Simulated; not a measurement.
# What other settings do to the phonons of Li2TaNbO4 (built on the sites of a database entry of LiNbO2), part 2 of 2

Aim: a phonon run on Li2TaNbO4 (built on the sites of a database entry of LiNbO2) at the usual settings, then tests of other inputs against it.

DFT LDA, scalar-relativistic, plane waves, PAW.

So far. Step 2 (Modes at Γ): Before it was imposed, the acoustic sum rule was missed by 1.2e-4 eV/Å² and the charge sum rule by 0.0050 e. Small misses are needed for a sound result but don't prove that mesh and cutoff are converged. The lowest optical mode is real, 65.2 cm⁻¹.

The structure was built from a prototype and need not be the compound's stable phase.

**3. The dispersion**

The mesh has a single point along some directions, so zone-edge points there are not solved. Linear response on a 3×3×1 q mesh gives force constants as far as a supercell of that size would, and the tensors from the zone-centre run are typed in so that the long-range dipole term is interpolated apart.

File input.yaml:

```yaml
crystal:
  lattice:
    - [2.8660296729, 2.8063e-06, 0.0]
    - [-1.4330172668, 2.4820531016, 0.0]
    - [0.0, 0.0, 10.2482946898]
  atoms:
    - { symbol: Li, position: [0.0, 0.0, -0.0004504352] }
    - { symbol: Li, position: [0.0, 0.0, 0.5004504352] }
    - { symbol: Nb, position: [0.3333333333, 0.6666666667, 0.75] }
    - { symbol: Ta, position: [0.6666666667, 0.3333333333, 0.25] }
    - { symbol: O, position: [0.3333333333, 0.6666666667, 0.1215667146] }
    - { symbol: O, position: [0.6666666667, 0.3333333333, 0.6223846146] }
    - { symbol: O, position: [0.3333333333, 0.6666666667, 0.3784332854] }
    - { symbol: O, position: [0.6666666667, 0.3333333333, 0.8776153854] }
kpoints:
  mp_grid: { grid: [9, 9, 4] }
hamiltonian:
  xc: lda
scf:
  occupations: { method: fixed }
output:
  eigenvalues: true
phonons:
  method: dfpt
  qmesh: [3, 3, 1]
  temperatures: { t_max: 1000, t_step: 50 }
  qpath:
    path:
      - [[0.0, 0.0, 0.0], [0.5, 0.0, 0.0], [0.33333333, 0.33333333, 0.0], [0.0, 0.0, 0.0], [0.0, 0.0, 0.5], [0.5, 0.0, 0.5], [0.33333333, 0.33333333, 0.5], [0.0, 0.0, 0.5]]
      - [[0.5, 0.0, 0.5], [0.5, 0.0, 0.0]]
      - [[0.33333333, 0.33333333, 0.5], [0.33333333, 0.33333333, 0.0]]
    npoints: 10
  non_analytic_term:
    high_frequency_dielectric_tensor: [[10.2501, 0.0, 0.0], [0.0, 10.2501, 0.0], [0.0, 0.0, 3.8598]]
    born_effective_charges:
      - { species: Li, tensor: [[1.1122, 0.0, 0.0], [0.0, 1.1122, 0.0], [0.0, 0.0, 1.7065]] }
      - { species: Li, tensor: [[1.1122, 0.0, 0.0], [0.0, 1.1122, 0.0], [0.0, 0.0, 1.7065]] }
      - { species: Nb, tensor: [[2.4978, 0.0, 0.0], [0.0, 2.4978, 0.0], [0.0, 0.0, 1.4184]] }
      - { species: Ta, tensor: [[2.7662, 0.0, 0.0], [0.0, 2.7662, 0.0], [0.0, 0.0, 1.5051]] }
      - { species: O, tensor: [[-1.9367, 0.0, 0.0], [0.0, -1.9367, 0.0], [0.0, 0.0, -1.6094]] }
      - { species: O, tensor: [[-1.8075, 0.0, 0.0], [0.0, -1.8075, 0.0], [0.0, 0.0, -1.5589]] }
      - { species: O, tensor: [[-1.9367, 0.0, 0.0], [0.0, -1.9367, 0.0], [0.0, 0.0, -1.6094]] }
      - { species: O, tensor: [[-1.8075, 0.0, 0.0], [0.0, -1.8075, 0.0], [0.0, 0.0, -1.5589]] }
    source: "zone-centre run at this cell"
```

Run with:

```
dft run input.yaml --threads 8 --pin off --max-ram 14336MiB --backend cpu --events-out ev --progress --plain --runs-dir out
```

Numbers of over 12 decimals in the logs are rounded to 6 here.

The program printed:

```text
Warning: phonons: the dynamical matrix that this run interpolates holds no multipole term above the dipole-dipole one, and a site of this crystal is no centre of inversion, so its interpolated transverse optical and acoustic branches and sound speeds can stay off near Gamma, and the density of states and the thermodynamics with them. What a run solves at a wave vector of phonons.qpoints, Gamma apart, where the deck admits one, is free of this, and under fd what a larger phonons.supercell samples
[...]
Crystal: 8 atoms, lattice volume = 72.903 Å³
Basis set: ecut = 420 eV, 1439 PW (Γ), exchange–correlation on 40×40×144 points (8 copies of the dense FFT grid, shifted against one another)
Bands: 36, of which v1, the nominal top of the filled ones, is band 28 counted from 1 (27 counted from 0)
Symmetry: 12 space group operations
k-points: 36 of 324 (time reversal used)
[...]
SCF iter   1: F=—  HF=-16759.879449 eV  |F-HF|=—  |Δ(HF+E_count)|=         —  Δρ=2.39e-2  dr2=3.75e-1  ethr=1.77e-3  ⟨swp⟩=5.0  Hψ=5027  notcnv=0  defer=215
[...]
SCF iter  11: F=-16759.781144 eV  HF=-16759.781144 eV  |F-HF|=0.00e0  |Δ(HF+E_count)|=    0.00e0  Δρ=5.01e-8  dr2=1.70e-12  ethr=1.00e-12  ⟨swp⟩=11.1  Hψ=6346  notcnv=0
SCF 1 converged in 11 iterations: F = -16759.781144 eV  dr2 = 1.70e-12
[...]
NSCF: frozen V_eff on 36 k-points
[...]
DFPT response loops at q = (0, 0, 0) (fractional): preconditioner auto → Resta (q_TF=auto, 2.611 Å⁻¹)  ε∞=6.2 (no band partly filled); β = 1.00, the filter's whole step (`scf.mixing.beta` (0.50) is not read by the response loops at its default; to damp them type it under 1.00, their step now; it binds the ground state too); Broyden in place of MSR1
[...]
SCF converged after 11 iterations
Free energy (F): -16759.781144 eV
[...]
Internal energy: -16759.781144 eV  (E = F + TS)
E sigma→0 (E₀):  -16759.781144 eV
Fermi energy:    14.348014 eV
[...]
--- Band table (eV; the first three rows and the last of 36) ---
  k-point 0: bands = [... 24 lower, 9.6775, 10.3922, 13.7796, 14.3480, 15.8993, 15.8993, 16.4439, 16.4439, ... 4 higher]
  k-point 1: bands = [... 24 lower, 9.6659, 10.1515, 13.8742, 14.3097, 15.9018, 15.9018, 16.4413, 16.4413, ... 4 higher]
  k-point 2: bands = [... 24 lower, 9.6490, 9.6490, 13.9897, 14.2474, 15.9045, 15.9045, 16.4388, 16.4388, ... 4 higher]
  k-point 35: bands = [... 24 lower, 9.1429, 9.2003, 13.5472, 13.9194, 16.3963, 17.1647, 18.3421, 18.5296, ... 4 higher]
--- Phonons (Γ-DFPT): 10 representative perturbations + reference (Σ response iterations 35) ---
  ASR residual: 3.768e-5 → 0.000e0 eV/Å²; symmetrization residual: 2.233e-6 eV/Å²
[...]
--- Phonons (arbitrary-q DFPT): 3 irreducible q on the 3×3×1 mesh ---
  q = [0.0000, 0.0000, 0.0000] (star 1, of the zone-centre solve; hermiticity 7.98e-8, symmetrization 2.57e-8): -0.00 -0.00 -0.00 65.25 65.25 129.90 225.02 225.02 232.12 232.12 424.58 431.20 431.20 436.86 436.86 437.37 437.37 469.61 469.61 503.91 619.39 645.36 691.30 710.47
  q = [0.0000, 0.3333, 0.0000] (star 6, 15 solved perturbations in 3726 linear systems a pass and spin channel, the states on 324 of 324 k-point pairs; hermiticity 9.82e-8, symmetrization 4.15e-8): 153.95 168.54 198.97 217.32 242.57 257.98 261.51 320.37 363.37 366.80 390.68 395.02 439.24 449.74 452.06 469.58 474.37 486.09 494.53 507.92 541.46 544.57 600.48 610.04
[...]
sum rule: each row above includes the acoustic sum rule's correction from the zone centre's row sums; it moved no ω² by more than (0.81 cm⁻¹)²
  mesh force constants: q→R imaginary residual 0.00e0; ASR residual 3.768e-5 → 0.000e0 eV/Å²; symmetrization residual 4.263e-14 eV/Å²
  interpolated dispersion: 94 rows × 24 modes
  density of states and harmonic sums: on the 27×27×6 q-mesh, interpolated from the force constants of a 3×3×1 supercell (with the dipole–dipole term of supplied tensors)
  largest difference from the sums on the solved wave vectors: F 5.85e-2 eV, S 8.72e-5 and C_V 2.86e-5 eV/K
  zero-point energy: 0.582388 eV/cell   skipped modes (ω ≤ 0): 3   left out of the sums: 2.86e-5 of the cell's modes: C_V's classical limit lies that fraction below 3 k_B per atom; for a crystal, a wire or a layer, F and S can be off by more, and a phonons.interpolated_qmesh denser along its periods is the remedy for the sampling
```

Run time: 3.5 min. Hardware: 8 threads of Arm Neoverse V2, shared host; peak memory 2.2 GiB.

This step gave:

- sum-rule residual before enforcement: 3.77e-5 eV/Å²
- lowest mode on the q mesh (acoustic modes at Γ apart): 65.25 cm⁻¹
- highest frequency at a solved wavevector (no LO-TO term at Γ): 710.5 cm⁻¹

Frequencies (cm⁻¹) solved at each irreducible wavevector; negative means imaginary. Frequencies by wavevector, by row:

| q in reciprocal lattice units | star | mode 1 | mode 2 | mode 3 | mode 4 | mode 22 | mode 23 | mode 24 |
| --- | --- | --- | --- | --- | --- | --- | --- | --- |
| 0 0 0 | 1 | 0 | 0 | 0 | 65.2 | 645.4 | 691.3 | 710.5 |
| 0 0.3333 0 | 6 | 153.9 | 168.5 | 199 | 217.3 | 544.6 | 600.5 | 610 |
| 0.3333 0.3333 0 | 2 | 196.7 | 250.4 | 254.1 | 256 | 511.8 | 541 | 549.7 |

Symmetry leaves 3 wavevectors to solve. The lowest mode among them, the acoustic zeros apart, lies at Γ and is real, 65.2 cm⁻¹.

**4. Test: Raman by displacements**

The change under test: Raman by displacements. Against the base run the input also has its own field response in place of the typed tensors and a cap on SCF iterations.

input.yaml, the sections that differ from step 3:

```yaml
scf:
  occupations: { method: fixed }
  max_iter: 80
phonons:
  method: fd
  dielectric: true
  rigid_motions: translations
  supercell: [1, 1, 1]
  raman: true
# crystal, kpoints, hamiltonian, output: as in step 3
```

The program printed:

```text
Error: invalid value for `phonons.raman`: set with method: fd — Raman tensors are formed of the response to a field inside a basis, which finite displacements do not solve; remove raman or use method: dfpt
```

Wall time 0.02 s (8 threads); peak memory 0.03 GiB.

The program refused the input before any cycle.

The program's message: “Error: invalid value for `phonons.raman`: set with method: fd — Raman tensors are formed of the response to a field inside a basis, which finite displacements do not solve; remove raman or use method: …”

The fault put into the input: Raman tensors asked of finite displacements.

**5. Test: coarser exchange-correlation grid**

The change under test: coarser exchange-correlation grid. A coarse grid for exchange and correlation breaks translation symmetry slightly, which shows in the acoustic modes. Against the base run the input also has a 2×2×1 q mesh, its own field response in place of the typed tensors and a 10×10×4 k mesh.

input.yaml, the sections that differ from step 4:

```yaml
kpoints:
  mp_grid: { grid: [10, 10, 4] }
scf:
  occupations: { method: fixed }
phonons:
  method: dfpt
  dielectric: true
  rigid_motions: translations
  qmesh: [2, 2, 1]
  temperatures: { t_max: 1000, t_step: 50 }
  qpath:
    path:
      - [[0.0, 0.0, 0.0], [0.5, 0.0, 0.0], [0.33333333, 0.33333333, 0.0], [0.0, 0.0, 0.0], [0.0, 0.0, 0.5], [0.5, 0.0, 0.5], [0.33333333, 0.33333333, 0.5], [0.0, 0.0, 0.5]]
      - [[0.5, 0.0, 0.5], [0.5, 0.0, 0.0]]
      - [[0.33333333, 0.33333333, 0.5], [0.33333333, 0.33333333, 0.0]]
    npoints: 10
basis:
  xc_grid: 1
# crystal, hamiltonian, output: as in step 4
```

The program printed:

```text
[...]
Crystal: 8 atoms, lattice volume = 72.903 Å³
Basis set: ecut = 420 eV, 1439 PW (Γ)
Bands: 36, of which v1, the nominal top of the filled ones, is band 28 counted from 1 (27 counted from 0)
Symmetry: 12 space group operations
k-points: 204 of 400 (irreducible under 1 space group operation, time reversal used)
[...]
SCF iter   1: F=—  HF=-16759.879718 eV  |F-HF|=—  |Δ(HF+E_count)|=         —  Δρ=2.39e-2  dr2=3.76e-1  ethr=1.77e-3  ⟨swp⟩=4.9  Hψ=28535  notcnv=0  defer=1149
[...]
SCF iter  10: F=-16759.781381 eV  HF=-16759.781381 eV  |F-HF|=1.46e-11  |Δ(HF+E_count)|=  1.46e-11  Δρ=2.15e-7  dr2=2.92e-11  ethr=1.00e-12  ⟨swp⟩=12.5  Hψ=40723  notcnv=0
SCF 1 converged in 10 iterations: F = -16759.781381 eV  dr2 = 2.92e-11
[...]
Bands: 29, of which v1, the nominal top of the filled ones, is band 28 counted from 1 (27 counted from 0)
k-points: 60 of 400 (irreducible under 4 space group operations, time reversal used)
[...]
Eigensolver: Dense (60 Hₖ)
SCF iter   1: F=—  HF=-16759.738445 eV  |F-HF|=—  |Δ(HF+E_count)|=         —  Δρ=5.71e-4  dr2=5.38e-5  ethr=1.00e-1
[...]
SCF iter   4: F=-16759.738423 eV  HF=-16759.738423 eV  |F-HF|=5.79e-8  |Δ(HF+E_count)|=   8.17e-7  Δρ=1.14e-5  dr2=9.36e-8  ethr=4.98e-9
SCF 1 converged in 4 iterations: F = -16759.738423 eV  dr2 = 9.36e-8
[...]
SCF converged after 10 iterations
Free energy (F): -16759.781381 eV
[...]
Internal energy: -16759.781381 eV  (E = F + TS)
E sigma→0 (E₀):  -16759.781381 eV
Fermi energy:    14.347996 eV
[...]
--- Band table (eV; the first three rows and the last of 204) ---
  k-point 0: bands = [... 24 lower, 9.6775, 10.3921, 13.7796, 14.3480, 15.8993, 15.8993, 16.4438, 16.4438, ... 4 higher]
  k-point 1: bands = [... 24 lower, 9.6659, 10.1514, 13.8742, 14.3097, 15.9019, 15.9019, 16.4412, 16.4412, ... 4 higher]
  k-point 2: bands = [... 24 lower, 9.6490, 9.6490, 13.9898, 14.2473, 15.9045, 15.9045, 16.4387, 16.4387, ... 4 higher]
  k-point 203: bands = [... 24 lower, 9.7248, 9.7832, 13.0013, 13.1163, 17.2398, 17.6904, 17.9828, 18.6170, ... 4 higher]
[...]
ASR residual: 1.365e-4 → 0.000e0 eV/Å²; symmetrization residual: 1.192e-5 eV/Å²
[...]
ε∞ (high-frequency dielectric tensor):
       10.249918    -0.000000     0.000000
       -0.000000    10.249918     0.000000
        0.000000     0.000000     3.859810
  ε⁰ (static dielectric tensor: ions relaxed, cell fixed):
       17.007831    -0.000000     0.000000
       -0.000000    17.007831     0.000000
        0.000000     0.000000     8.789775
  ε⁰ − ε∞ (ionic part):
        6.757913    -0.000000     0.000000
       -0.000000     6.757913     0.000000
        0.000000     0.000000     4.929964
[...]
Born effective charges Z* (e; rows j = field, columns β = displacement):
    site 0:
         1.11206   -0.00000    0.00000
        -0.00000    1.11206    0.00000
         0.00000   -0.00000    1.70649
    site 1:
         1.11206   -0.00000    0.00000
        -0.00000    1.11206    0.00000
         0.00000    0.00000    1.70649
    site 2:
         2.49775   -0.00000    0.00000
        -0.00000    2.49775    0.00000
         0.00000    0.00000    1.41790
    site 3:
         2.76666   -0.00000    0.00000
        -0.00000    2.76666    0.00000
         0.00000    0.00000    1.50513
    site 4:
        -1.93674    0.00000   -0.00000
         0.00000   -1.93674    0.00000
        -0.00000   -0.00000   -1.60918
    site 5:
        -1.80752    0.00000   -0.00000
         0.00000   -1.80752   -0.00000
        -0.00000   -0.00000   -1.55883
    site 6:
        -1.93674    0.00000   -0.00000
         0.00000   -1.93674   -0.00000
        -0.00000   -0.00000   -1.60918
    site 7:
        -1.80752    0.00000   -0.00000
         0.00000   -1.80752    0.00000
        -0.00000    0.00000   -1.55883
  Z* charge neutrality: 6.432e-3 e pre-enforcement
[...]
optical modes at Γ without the LO–TO term, one row a degenerate level:
      ω (cm⁻¹)  modes    IR ((D/Å)²/amu)
         65.25      2             0.0000
        129.90      1             0.0001
        225.02      2             0.0000
        232.12      2            11.4178
        424.58      1            26.6650
        431.17      2             0.0000
        436.85      2            29.4777
[...]
optical modes at Γ + LO–TO along q̂ = [1.0000, 0.0000, 0.0000]:
      ω (cm⁻¹)  modes    IR ((D/Å)²/amu)
[...]
optical modes at Γ + LO–TO along q̂ = [0.0000, 1.0000, 0.0000]:
      ω (cm⁻¹)  modes    IR ((D/Å)²/amu)
[...]
optical modes at Γ + LO–TO along q̂ = [0.0000, 0.0000, 1.0000]:
      ω (cm⁻¹)  modes    IR ((D/Å)²/amu)
[...]
225.02      2             0.0000
        232.12      2            11.4178
        431.17      2             0.0000
        436.85      2            29.4777
        437.36      2             0.0000
        469.58      2            21.0802
        503.91      1             0.0000
        546.93      1             5.8562
        645.39      1             0.0000
        691.25      1             0.0000
        702.65      1             5.7935
        733.67      1            22.9761
--- Phonons (arbitrary-q DFPT): 2 irreducible q on the 2×2×1 mesh ---
[...]
interpolated dispersion: 94 rows × 24 modes
[...]
```

It took 3.1 min on 8 threads; peak memory 2.4 GiB.

Numbers from this step:

- sum-rule residual before enforcement: 1.37e-4 eV/Å²
- miss of the charge sum rule: 0.006432 e
- estimated error of the dielectric tensor: 0.04716
- estimated error of the Born charges: 0.01585 e
- mean high-frequency dielectric constant: 8.120

Frequencies (cm⁻¹) solved at each irreducible wavevector; negative means imaginary. Frequencies by wavevector, by row:

| q in reciprocal lattice units | star | mode 1 | mode 2 | mode 3 | mode 4 | mode 22 | mode 23 | mode 24 |
| --- | --- | --- | --- | --- | --- | --- | --- | --- |
| 0 0 0 | 1 | 0 | 0 | 0 | 65.2 | 645.4 | 691.2 | 710.5 |
| 0 -0.5 0 | 3 | 190.8 | 196 | 253.5 | 256.2 | 549.7 | 561.9 | 582.1 |

Without the LO-TO term. Patterns of degenerate modes are one choice out of their space. Modes at Γ, with each element's share of the kinetic energy:

| mode | frequency (cm⁻¹) | symmetry | Li % | Nb % | Ta % | O % |
| --- | --- | --- | --- | --- | --- | --- |
| 1 | 0.0 | acoustic | 4 | 26 | 51 | 18 |
| 2 | 0.0 | acoustic | 4 | 26 | 51 | 18 |
| 3 | 0.0 | acoustic | 4 | 26 | 51 | 18 |
| 4 | 65.2 | E' | 0 | 47 | 33 | 19 |
| 5 | 65.2 | E' | 0 | 47 | 33 | 19 |
| 6 | 129.9 | A2'' | 0 | 48 | 34 | 18 |
| 7 | 225.0 | E'' | 98 | 0 | 0 | 2 |
| 8 | 225.0 | E'' | 98 | 0 | 0 | 2 |
| 9 | 232.1 | E' | 94 | 3 | 2 | 0 |
| 10 | 232.1 | E' | 94 | 3 | 2 | 0 |
| 11 | 424.6 | A2'' | 92 | 1 | 0 | 7 |
| 12 | 431.2 | E'' | 2 | 0 | 0 | 98 |
| 13 | 431.2 | E'' | 2 | 0 | 0 | 98 |
| 14 | 436.9 | E' | 1 | 0 | 13 | 86 |
| 15 | 436.9 | E' | 1 | 0 | 13 | 86 |
| 16 | 437.4 | E'' | 0 | 0 | 0 | 100 |
| 17 | 437.4 | E'' | 0 | 0 | 0 | 100 |
| 18 | 469.6 | E' | 0 | 23 | 0 | 77 |
| 19 | 469.6 | E' | 0 | 23 | 0 | 77 |
| 20 | 503.9 | A1' | 67 | 0 | 0 | 33 |
| 21 | 619.4 | A2'' | 4 | 10 | 11 | 76 |
| 22 | 645.4 | A1' | 0 | 0 | 0 | 100 |
| 23 | 691.2 | A1' | 33 | 0 | 0 | 67 |
| 24 | 710.5 | A2'' | 0 | 15 | 3 | 81 |

With coarser exchange-correlation grid the modes at Γ move by less than 0.1 cm⁻¹.

The log warns of the k mesh: “the force constants stand on the 10×10×4 k-mesh, whose period is 12.94 times the interband length at k = (0.0000, 0.0000, 0.0000), direct gap 1.551 eV, under 14: take them and everything formed from them as unconverged”.

**6. Summary of results**

| Quantity | Value |
| --- | --- |
| highest optical mode at the zone centre (no LO-TO term), base | 710 cm⁻¹ |
| lowest optical zone-centre mode, base | 65.2 cm⁻¹ |
| highest optical mode at the zone centre (no LO-TO term), coarser exchange-correlation grid | 710 cm⁻¹ |
| lowest optical zone-centre mode, coarser exchange-correlation grid | 65.2 cm⁻¹ |

What this shows: With Raman by displacements the run was refused at the start: Raman tensors asked of finite displacements. With coarser exchange-correlation grid the modes at Γ move by less than 0.1 cm⁻¹. With the field response the log warns that the k mesh is coarse for the force constants too, so the frequencies may not be converged. The q mesh is too sparse to interpolate, so only the solved wavevectors are given. The program warns that the interpolation holds no quadrupole term, so branches close to Γ can be off in this crystal. Spin-orbit coupling is left out, which can matter for the heavy elements here. The starting cell was built on a prototype and not taken from a measurement, so the phase need not exist. These are harmonic frequencies at zero temperature: anharmonic shifts, linewidths and thermal expansion are left out.

[Logs are printed without paths, hosts, clocks, repeated set-up lines and the standing remarks that a program may print on its own settings, such as how far it seeks lower states.]

[Hosts, paths, dates, database ids (printed as entryN), source tags and the programs' standing remarks are cut or masked in the printed files.]
